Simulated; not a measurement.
**A ladder of settings on twisted 1T-MgBr2 bilayer, 87.80° (78 atoms)**

Aim: see how far forces, energy and gap of twisted 1T-MgBr2 bilayer, 87.80° (78 atoms) move when the settings change, and what each change costs. A setting counts as converged where the r.m.s. difference of forces stays under 1 % of the r.m.s. force.

Calculated with an electronic-structure code; Kohn-Sham DFT, PBE+D4, PAW (set soft_2), plane waves.

### Step 1. The structure

The cell holds 78 atoms: 26 Mg and 52 Br. Its edges and angles: a = 13.773 Å, b = 13.773 Å, c = 21.120 Å, α = 90.0°, β = 90.0°, γ = 120.0°. It derives from MgBr2 (1T-MgBr2). 1T-MgBr2 (a = 3.82 Å) under 1T-MgBr2 (a = 3.82 Å), bilayer, commensurate cell of 13 unit cells a layer, twist 87.80 deg; facing planes 3.12 Å apart; 12 Å of vacuum; layers as built, displaced by a Gaussian of 0.01 Å. Regions: layer 1, 39 atoms (13 Mg and 26 Br); layer 2, 39 atoms (13 Mg and 26 Br). Vacuum lies along c.

Before any run, some limits are plain. Beside vacuum, support functions can miss their usual error bounds without a warning. Sampling is at Γ alone, for a cell whose shortest periodic width is 12 Å.

### Step 2. Plane-wave single point

This run is the reference for what follows, at a cutoff of 420 eV.

Contents of input.yaml:

```yaml
crystal:
  lattice:
    - [13.7732, 0.0, 0.0]
    - [-6.8866, 11.92794, 0.0]
    - [0.0, 0.0, 21.12]
  atoms:
    - { symbol: Mg, position: [0.999, 0.99877, 0.35479] }
    - { symbol: Br, position: [0.12816, 0.18045, 0.42566] }
    - { symbol: Br, position: [0.18103, 0.05229, 0.2841] }
    - { symbol: Mg, position: [0.07885, 0.30909, 0.35488] }
    - { symbol: Br, position: [0.20387, 0.48633, 0.42669] }
    - { symbol: Br, position: [0.25688, 0.35772, 0.28342] }
    - { symbol: Mg, position: [0.15255, 0.61528, 0.35441] }
    - { symbol: Br, position: [0.2826, 0.79528, 0.42649] }
    - { symbol: Br, position: [0.3334, 0.66643, 0.284] }
    - { symbol: Mg, position: [0.2313, 0.92281, 0.35587] }
    - { symbol: Br, position: [0.35889, 0.10146, 0.42661] }
    - { symbol: Br, position: [0.40898, 0.97241, 0.28403] }
    - { symbol: Mg, position: [0.308, 0.23199, 0.35493] }
    - { symbol: Br, position: [0.43617, 0.41125, 0.42543] }
    - { symbol: Br, position: [0.48659, 0.28097, 0.28424] }
    - { symbol: Mg, position: [0.38443, 0.53774, 0.35593] }
    - { symbol: Br, position: [0.51269, 0.717, 0.42627] }
    - { symbol: Br, position: [0.56446, 0.58909, 0.28491] }
    - { symbol: Mg, position: [0.46045, 0.84548, 0.35442] }
    - { symbol: Br, position: [0.59162, 0.02758, 0.42639] }
    - { symbol: Br, position: [0.64263, 0.8988, 0.28439] }
    - { symbol: Mg, position: [0.53997, 0.15563, 0.35475] }
    - { symbol: Br, position: [0.66702, 0.33494, 0.42594] }
    - { symbol: Br, position: [0.71829, 0.20588, 0.28432] }
    - { symbol: Mg, position: [0.61517, 0.4609, 0.35477] }
    - { symbol: Br, position: [0.74336, 0.64148, 0.42671] }
    - { symbol: Br, position: [0.79551, 0.51193, 0.28383] }
    - { symbol: Mg, position: [0.69264, 0.76994, 0.35504] }
    - { symbol: Br, position: [0.82003, 0.94943, 0.42604] }
    - { symbol: Br, position: [0.87134, 0.82102, 0.28549] }
    - { symbol: Mg, position: [0.76911, 0.07741, 0.35503] }
    - { symbol: Br, position: [0.89712, 0.25654, 0.42653] }
    - { symbol: Br, position: [0.94857, 0.12871, 0.28357] }
    - { symbol: Mg, position: [0.84523, 0.38444, 0.35471] }
    - { symbol: Br, position: [0.97431, 0.56419, 0.42568] }
    - { symbol: Br, position: [0.02528, 0.43539, 0.28466] }
    - { symbol: Mg, position: [0.9221, 0.69259, 0.35427] }
    - { symbol: Br, position: [0.05068, 0.87082, 0.42593] }
    - { symbol: Br, position: [0.10094, 0.74267, 0.28361] }
    - { symbol: Mg, position: [0.49258, 0.26531, 0.64469] }
    - { symbol: Br, position: [0.67183, 0.3943, 0.71638] }
    - { symbol: Br, position: [0.61989, 0.21408, 0.57377] }
    - { symbol: Mg, position: [0.57033, 0.03475, 0.64465] }
    - { symbol: Br, position: [0.74776, 0.16163, 0.7163] }
    - { symbol: Br, position: [0.69607, 0.98459, 0.57389] }
    - { symbol: Mg, position: [0.7994, 0.34183, 0.64539] }
    - { symbol: Br, position: [0.97923, 0.47084, 0.71568] }
    - { symbol: Br, position: [0.92843, 0.29043, 0.57409] }
    - { symbol: Mg, position: [0.41441, 0.49663, 0.64569] }
    - { symbol: Br, position: [0.59476, 0.62569, 0.7155] }
    - { symbol: Br, position: [0.54317, 0.44479, 0.57369] }
    - { symbol: Mg, position: [0.64592, 0.80283, 0.64424] }
    - { symbol: Br, position: [0.82561, 0.93268, 0.716] }
    - { symbol: Br, position: [0.77328, 0.75104, 0.57451] }
    - { symbol: Mg, position: [0.87714, 0.11155, 0.64364] }
    - { symbol: Br, position: [0.05547, 0.24005, 0.71583] }
    - { symbol: Br, position: [0.00464, 0.05999, 0.57426] }
    - { symbol: Mg, position: [0.10678, 0.41775, 0.64521] }
    - { symbol: Br, position: [0.28636, 0.54626, 0.7159] }
    - { symbol: Br, position: [0.23582, 0.36751, 0.5736] }
    - { symbol: Mg, position: [0.72333, 0.57346, 0.64443] }
    - { symbol: Br, position: [0.90214, 0.70042, 0.71575] }
    - { symbol: Br, position: [0.85153, 0.52198, 0.57394] }
    - { symbol: Mg, position: [0.95396, 0.88118, 0.64522] }
    - { symbol: Br, position: [0.13334, 0.00722, 0.71598] }
    - { symbol: Br, position: [0.08157, 0.82929, 0.57364] }
    - { symbol: Mg, position: [0.18422, 0.18785, 0.64533] }
    - { symbol: Br, position: [0.36209, 0.3155, 0.71591] }
    - { symbol: Br, position: [0.312, 0.13691, 0.57395] }
    - { symbol: Mg, position: [0.02957, 0.64889, 0.6456] }
    - { symbol: Br, position: [0.20986, 0.77723, 0.71604] }
    - { symbol: Br, position: [0.15878, 0.59904, 0.57425] }
    - { symbol: Mg, position: [0.25992, 0.95573, 0.64496] }
    - { symbol: Br, position: [0.44227, 0.08658, 0.71632] }
    - { symbol: Br, position: [0.38943, 0.90643, 0.57294] }
    - { symbol: Mg, position: [0.33721, 0.72593, 0.64487] }
    - { symbol: Br, position: [0.5176, 0.85505, 0.7154] }
    - { symbol: Br, position: [0.46666, 0.67664, 0.57376] }
kpoints:
  mp_grid: { grid: [1, 1, 1] }
hamiltonian:
  xc: pbe
  dispersion: d4
scf:
  occupations: { method: fixed }
output:
  forces: true
  populations: true
  dos:
    method: { smearing: { sigma: 0.08 } }
    de: 0.1
    projected:
      site_lists:
        Br: [Br]
        Mg: [Mg]
        layer_1: [0, 1, 2, 3, 4, 5, 6, 7, 8, 9, 10, 11, 12, 13, 14, 15, 16, 17, 18, 19, 20, 21, 22, 23, 24, 25, 26, 27, 28, 29, 30, 31, 32, 33, 34, 35, 36, 37, 38]
        layer_2: [39, 40, 41, 42, 43, 44, 45, 46, 47, 48, 49, 50, 51, 52, 53, 54, 55, 56, 57, 58, 59, 60, 61, 62, 63, 64, 65, 66, 67, 68, 69, 70, 71, 72, 73, 74, 75, 76, 77]
  eigenvalues: true
  write_density: true
  write_potential: true
  volumetric_format: npy
```

Launch:

```console
dft run input.yaml --threads 8 --pin off --max-ram 15872MiB --backend cpu --events-out ev --progress --plain --runs-dir out
```

Numbers of over 12 decimals in the logs are rounded to 6 here.

The log of the run:

```text
Engine: dft, x86_64-unknown-linux-gnu
Pseudopotentials: kind: paw
Pseudopotential: Mg, paw, valence charge 10, recommended cutoff 420 eV (normal), Mg.paw
Pseudopotential: Br, paw, valence charge 7, recommended cutoff 420 eV (normal), Br.paw
[... 5 lines on functional and potentials left out ...]
Crystal: 78 atoms, lattice volume = 3469.718 Å³
Basis set: ecut = 420 eV, 67691 PW (Γ), exchange–correlation on 192×192×288 points (8 copies of the dense FFT grid, shifted against one another)
Bands: 390, of which v1, the nominal top of the filled ones, is band 312 counted from 1 (311 counted from 0)
Symmetry: 1 space group operations
Space group: P1 (ITA 1), of the structure as read, at distance tolerance 1.5e-4 Å
k-points: 1
[... 5 lines on functional and potentials left out ...]
Initial density: superposition of atomic densities (neutral atoms: chi_scale 0, normalization atom), corrected by the library's trained network
Initial wavefunctions: pseudopotential atomic-orbital guess
Functional: x = pbe(κ = 0.804, μ = 0.219515), c = pbe(β = 0.066725)
SCF iter   1: F=—  HF=-194876.079370 eV  |F-HF|=—  |Δ(HF+E_count)|=         —  Δρ=5.54e-4  dr2=1.05e-2  ethr=1.77e-3  ⟨swp⟩=5.0  Hψ=1530  notcnv=0  defer=76
preconditioner: auto → Resta (q_TF=auto, 2.050 Å⁻¹)  ε∞=2.2  [insulator: Δε(μ)=4.557 eV  Ē_g=11.563 eV  n_scr=522 (ndim 8)  ℏωp=12.9 eV  f_vac=0.418  ε∞_Penn≈2.2  vacuum switching on, ρ_ref=9.7e-3 e/Å³]
SCF iter   2: F=—  HF=-194876.067188 eV  |F-HF|=—  |Δ(HF+E_count)|=   1.22e-2  Δρ=2.56e-4  dr2=1.80e-3  ethr=1.68e-6  ⟨swp⟩=3.0  Hψ=921  notcnv=0  defer=76
SCF iter   3: F=—  HF=-194876.069088 eV  |F-HF|=—  |Δ(HF+E_count)|=   1.90e-3  Δρ=6.06e-5  dr2=1.22e-4  ethr=2.88e-7  ⟨swp⟩=2.0  Hψ=524  notcnv=0  defer=76
SCF iter   4: F=—  HF=-194876.069235 eV  |F-HF|=—  |Δ(HF+E_count)|=   1.47e-4  Δρ=1.57e-5  dr2=1.24e-5  ethr=1.96e-8  ⟨swp⟩=2.0  Hψ=525  notcnv=0  defer=76
SCF iter   5: F=—  HF=-194876.070259 eV  |F-HF|=—  |Δ(HF+E_count)|=   1.02e-3  Δρ=4.34e-6  dr2=9.24e-7  ethr=1.98e-9  ⟨swp⟩=2.0  Hψ=473  notcnv=0  defer=76
SCF iter   6: F=—  HF=-194876.070259 eV  |F-HF|=—  |Δ(HF+E_count)|=   9.38e-7  Δρ=1.39e-6  dr2=1.48e-7  ethr=1.60e-11  ⟨swp⟩=32.0  Hψ=4592  notcnv=0
SCF iter   7: F=-194876.070260 eV  HF=-194876.070260 eV  |F-HF|=3.35e-9  |Δ(HF+E_count)|=   5.52e-8  Δρ=3.27e-7  dr2=3.64e-9  ethr=1.60e-11  ⟨swp⟩=12.0  Hψ=2557  notcnv=0
SCF 1 converged in 7 iterations: F = -194876.070260 eV  dr2 = 3.64e-9
  greatest PAW one-centre occupation: 1.000 electrons in one spin orbital (limit 2), on the Mg atom at site 33 (counted from 0), in its partial waves of l = 0
WARN: The output density's exchange-correlation potential varies sharply where the density is thin. Do not read a vacuum level from v_tot or v_xc, or from such a field of the output density. On a cell that repeats whose density bears no net charge and no dipole along the vacuum's axis use v_es (v_loc + v_h of the components); [...]
SCF converged after 7 iterations
Free energy (F): -194876.070260 eV
Harris-Foulkes:  -194876.070260 eV  (|F-HF|=3.35e-9)
Internal energy: -194876.070260 eV  (E = F + TS)
E sigma→0 (E₀):  -194876.070260 eV
Fermi energy:    -1.247019 eV
--- Per-component energies (eV) ---
  E_band       = -12934.654167
  E_kinetic    = 8962.463308
  E_local      = -218072.255749  (includes V_loc(G=0)·N_el)
  E_nonlocal   = 6142.111421
  E_hartree    = 98892.875567
  E_xc         = -14537.618620
  E_vxc        = -6396.941714  (∫ρ·V_xc dr)
  E_paw        = -124440.322488  (= ΣΔE_a)
  E_vpaw       = -1355.776260  (= ΣTr[D̂ρ^β])
  E_aug_tail   = -0.000177  (compensation charges beyond the density's cutoff)
  E_ewald      = 48192.951162
  E_disp       = -16.274684  (pairwise vdW)
  E_smearing   = -0.000000  (= −TS)
  E_closure    = 0.000000  (closes the sum)
  Σ components = -194876.070260   (vs F -194876.070260, Δ=0.00e0)
--- Forces (eV/Å), atoms counted from 1 ---
  atom   1  Mg     0.04628788     0.14250942     0.03641233
  atom   2  Br     0.06624626    -0.01959972    -0.02629566
  atom   3  Br    -0.03854802    -0.06549536    -0.05537081
  atom   4  Mg    -0.08528297    -0.09283559     0.00084210
  atom   5  Br     0.02995562     0.07828048    -0.09788337
  atom   6  Br    -0.04888296     0.10332596    -0.09721192
  atom   7  Mg     0.04918389     0.02730496     0.06496102
  atom   8  Br    -0.06010568    -0.16047757    -0.14190896
  atom   9  Br    -0.00000025    -0.05296763    -0.07366183
  atom  10  Mg    -0.04390554     0.01149194    -0.06235441
  atom  11  Br     0.14690806     0.02090748    -0.36241733
  atom  12  Br     0.03188423     0.08203695    -0.09265228
  atom  13  Mg     0.01941318    -0.10808771     0.04790100
  atom  14  Br    -0.08547637    -0.11283876    -0.04454072
[...]
atom  77  Br     0.00241047    -0.02459424     0.09803301
  atom  78  Br    -0.09142730    -0.18329501     0.47666591
  max |Σ_I F_I| component: 4.10e-6 eV/Å
--- Band table (eV) ---
  k-point 0: bands = ["-75.6150", "-75.6147", "-75.6117", "-75.6083", [... 374 levels ...], "6.5324", "6.5360", "6.5438", "6.5531", "6.5556", "6.5711", "6.5980", "6.6088", "6.6153", "6.6295", "6.6802", "6.6894"]
--- Löwdin populations: 78 sites ---
  site symbol       q [e]
     0     Mg      8.5907
     1     Br      7.6120
     2     Br      7.6152
[...]
77     Br      7.6078
  spilling = 0.007736 (of n_electrons = 624.000000)
```

It took 25 s on 8 threads of Intel Xeon Platinum 8375C at 2.90GHz (Ice Lake), shared host; peak memory 3.9 GiB; 3 min of CPU time.

In the SCF lines HF is the Harris–Foulkes energy and dr2 the Hartree energy of the density residual, in eV; the loop may stop once dr2 is under the threshold and the program's other checks hold. Hψ counts applications of the Hamiltonian.

The program notes that the exchange-correlation potential is rough where the density is thin.

The run gave:

| Property | Result |
| --- | --- |
| free energy | -194876.0703 eV |
| free energy per atom | -2498.4112 eV/atom |
| SCF cycles | 7 |
| r.m.s. force component | 0.1161 eV/Å |
| longest force | 0.6224 eV/Å |
| Fermi energy | -1.247 eV |
| gap (highest filled to lowest empty level) | 4.571 eV |
| potential in mid-vacuum, over the Fermi level | 7.158 eV |
| potential 4.5 Å over the upper face | 7.162 eV |
| potential 4.5 Å under the lower face | 7.153 eV |
| spilling of the projection | 0.007736 |

The r.m.s. force component of 0.12 eV/Å sets the scale for the differences below.

### Step 3. Functional r2SCAN+D4 (500 eV)

The meta-GGA r2SCAN uses the kinetic energy density as well as the density and its gradient. Besides, the parameters of the dispersion term change with the functional and the cutoff goes from 420 to 500 eV.

This step: Kohn-Sham DFT, r2SCAN+D4, PAW (set soft_2), plane waves.

Edit input.yaml of step 2 so:

```diff
@@ -10,3 +10,3 @@
 hamiltonian:
-  xc: pbe
+  xc: r2scan
   dispersion: d4
@@ -27,4 +27 @@
   eigenvalues: true
-  write_density: true
-  write_potential: true
-  volumetric_format: npy
```

The log of the run:

```text
[...]
Crystal: 78 atoms, lattice volume = 3469.718 Å³
Basis set: ecut = 500 eV, 88043 PW (Γ), exchange–correlation on 432×432×640 points (64 copies of the dense FFT grid, shifted against one another)
Bands: 390, of which v1, the nominal top of the filled ones, is band 312 counted from 1 (311 counted from 0)
Symmetry: 1 space group operations
[...]
k-points: 1
[...]
SCF iter   1: F=—  HF=-195451.732063 eV  |F-HF|=—  |Δ(HF+E_count)|=         —  Δρ=3.43e-3  dr2=3.88e-1  dr2_τ=1.99e-1  ethr=1.77e-3  ⟨swp⟩=6.0  Hψ=1486  notcnv=0  defer=76
[...]
SCF iter   7: F=—  HF=-195452.698606 eV  |F-HF|=—  |Δ(HF+E_count)|=   3.23e-6  Δρ=1.98e-6  dr2=3.41e-7  dr2_τ=1.07e-8  ethr=4.32e-10  ⟨swp⟩=2.0  Hψ=525  notcnv=0  defer=76
SCF iter   8: F=-195452.698607 eV  HF=-195452.698606 eV  |F-HF|=4.03e-8  |Δ(HF+E_count)|=   4.64e-7  Δρ=5.78e-7  dr2=2.39e-8  dr2_τ=4.75e-10  ethr=1.60e-11  ⟨swp⟩=26.0  Hψ=3123  notcnv=0
SCF 1 converged in 8 iterations: F = -195452.698607 eV  dr2 = 2.39e-8
[...]
SCF converged after 8 iterations
Free energy (F): -195452.698607 eV
[...]
Internal energy: -195452.698607 eV  (E = F + TS)
E sigma→0 (E₀):  -195452.698607 eV
Fermi energy:    -1.613319 eV
[...]
Σ components = -195452.698607   (vs F -195452.698607, Δ=0.00e0)
--- Forces (eV/Å), atoms counted from 1 ---
  atom   1  Mg     0.04707220     0.14164314     0.02868396
  atom   2  Br     0.07273974    -0.01480988    -0.10960225
  atom   3  Br    -0.04039654    -0.06710144     0.01198933
  atom   4  Mg    -0.08778919    -0.09541227    -0.00748387
[...]
atom  78  Br    -0.10158268    -0.19983857     0.61141721
  max |Σ_I F_I| component: 2.45e-5 eV/Å
--- Band table (eV) ---
[...]
--- Löwdin populations: 78 sites ---
  site symbol       q [e]
     0     Mg      8.5548
     1     Br      7.6362
     2     Br      7.6384
[...]
77     Br      7.6324
  spilling = 0.007253 (of n_electrons = 624.000000)
```

It took 60 s on 8 threads; peak memory 9.9 GiB; 7.3 min of CPU time.

Forces differ from the reference by 41 meV/Å r.m.s., 36 % of their size; the gap by +0.85 eV. It took 60 s and 8 cycles; the reference's time can't be set against it, since the two runs asked for unlike analyses.

### Step 4. Support functions low

The cell is solved in localised support functions.

This step: Kohn-Sham DFT, PBE+D4, PAW (set soft_2), localised support functions (low).

Edit input.yaml of step 3 so:

```diff
@@ -10,3 +10,3 @@
 hamiltonian:
-  xc: r2scan
+  xc: pbe
   dispersion: d4
@@ -14,2 +14,5 @@
   occupations: { method: fixed }
+  eigensolver: { kind: { support_functions: { accuracy: low } } }
+  mixing: { beta: 0.2 }
+  max_iter: 150
 output:
```

The log of the run:

```text
Warning: scf.eigensolver.kind.support_functions: disabling space-group detection — the functions' gradient is summed over unrotated k-points, so no spatial operation reduces the k-mesh or symmetrises the density; time reversal is kept, so that k and −k are solved as one point where they differ and the mesh holds both, and exact exchange and, on two spinor components, a DFT+U term hold to it where the run has them: [...]
settings of this run that can trade accuracy for cost: scf.eigensolver.kind.support_functions; scf.eigensolver.kind.support_functions.accuracy: low [...]
[...]
Crystal: 78 atoms, lattice volume = 3469.718 Å³
Basis set: ecut = 420 eV, 67691 PW (Γ), exchange–correlation on 192×192×288 points (8 copies of the dense FFT grid, shifted against one another)
Bands: 375, of which v1, the nominal top of the filled ones, is band 312 counted from 1 (311 counted from 0)
Symmetry: 1 space group operations
k-points: 1
[...]
SCF iter   1: F=—  HF=-194864.997818 eV  |F-HF|=—  |Δ(HF+E_count)|=         —  Δρ=2.05e-2  dr2=3.40e1  ethr=1.00e-1
[...]
SCF iter  12: F=—  HF=-194876.093337 eV  |F-HF|=—  |Δ(HF+E_count)|=   3.21e-3  Δρ=2.81e-5  dr2=2.93e-5  ethr=1.78e-8  κ⁻¹=1.8e-6(r=7)
SCF iter  13: F=-194876.094555 eV  HF=-194876.094554 eV  |F-HF|=9.83e-7  |Δ(HF+E_count)|=   1.22e-3  Δρ=1.47e-5  dr2=4.76e-6  ethr=4.70e-9
SCF 1 converged in 13 iterations: F = -194876.121727 eV  dr2 = 4.76e-6
[...]
output.dos: on the support functions the solved levels are converged up to 6.884 eV from the Fermi level, so that the curves end at 6.431 eV, below the run's highest bands: a larger scf.n_extra_bands or scf.max_iter (beside forces or a stress its default or more) can extend them
SCF converged after 13 iterations
Stability not checked: this state was not tested for a lower state beside it, because the mixer in use, unlike msr1, does not test its closes by its own steps (another_mixer; see scf.mixing.algorithm and scf.lower_state_search)
Free energy (F): -194876.121727 eV
[...]
Internal energy: -194876.121727 eV  (E = F + TS)
E sigma→0 (E₀):  -194876.121727 eV
Fermi energy:    -1.247770 eV
[...]
Σ components = -194876.121727   (vs F -194876.121727, Δ=0.00e0)
--- Forces (eV/Å), atoms counted from 1 ---
  atom   1  Mg     0.04623783     0.14253416     0.03619499
  atom   2  Br     0.06629739    -0.01944773    -0.02696497
  atom   3  Br    -0.03839821    -0.06547496    -0.05462573
  atom   4  Mg    -0.08510974    -0.09278984     0.00074255
[...]
atom  78  Br    -0.09156816    -0.18321999     0.47798876
  max |Σ_I F_I| component: 1.20e-3 eV/Å
--- Band table (eV) ---
[...]
--- Löwdin populations: 78 sites ---
  site symbol       q [e]
     0     Mg      8.5907
     1     Br      7.6120
     2     Br      7.6152
[...]
77     Br      7.6079
  spilling = 0.007735 (of n_electrons = 624.000000)
[...]
```

The job ended after 2.1 min (8 threads; peak memory 5.5 GiB).

The program notes that the band table was not solved further than the SCF left it and it switched symmetry off.

Keys that differ from the reference: support_functions.accuracy = "low", scf.max_iter = 150 and scf.mixing.beta = 0.2.

Forces differ from the reference by 0.41 meV/Å r.m.s., 0.35 % of their size, within a tolerance of 1 %; the energy by -0.66 meV/atom. It took 2.1 min and 13 cycles; the reference's time can't be set against it, since the two runs asked for unlike analyses.

(Part 1 of 2 ends here.)

[Logs are printed without paths, hosts, clocks, repeated set-up lines and the standing remarks that a program may print on its own settings, such as how far it seeks lower states.]

[Hosts, paths, dates, database ids (printed as entryN), source tags and the programs' standing remarks are cut or masked in the printed files.]
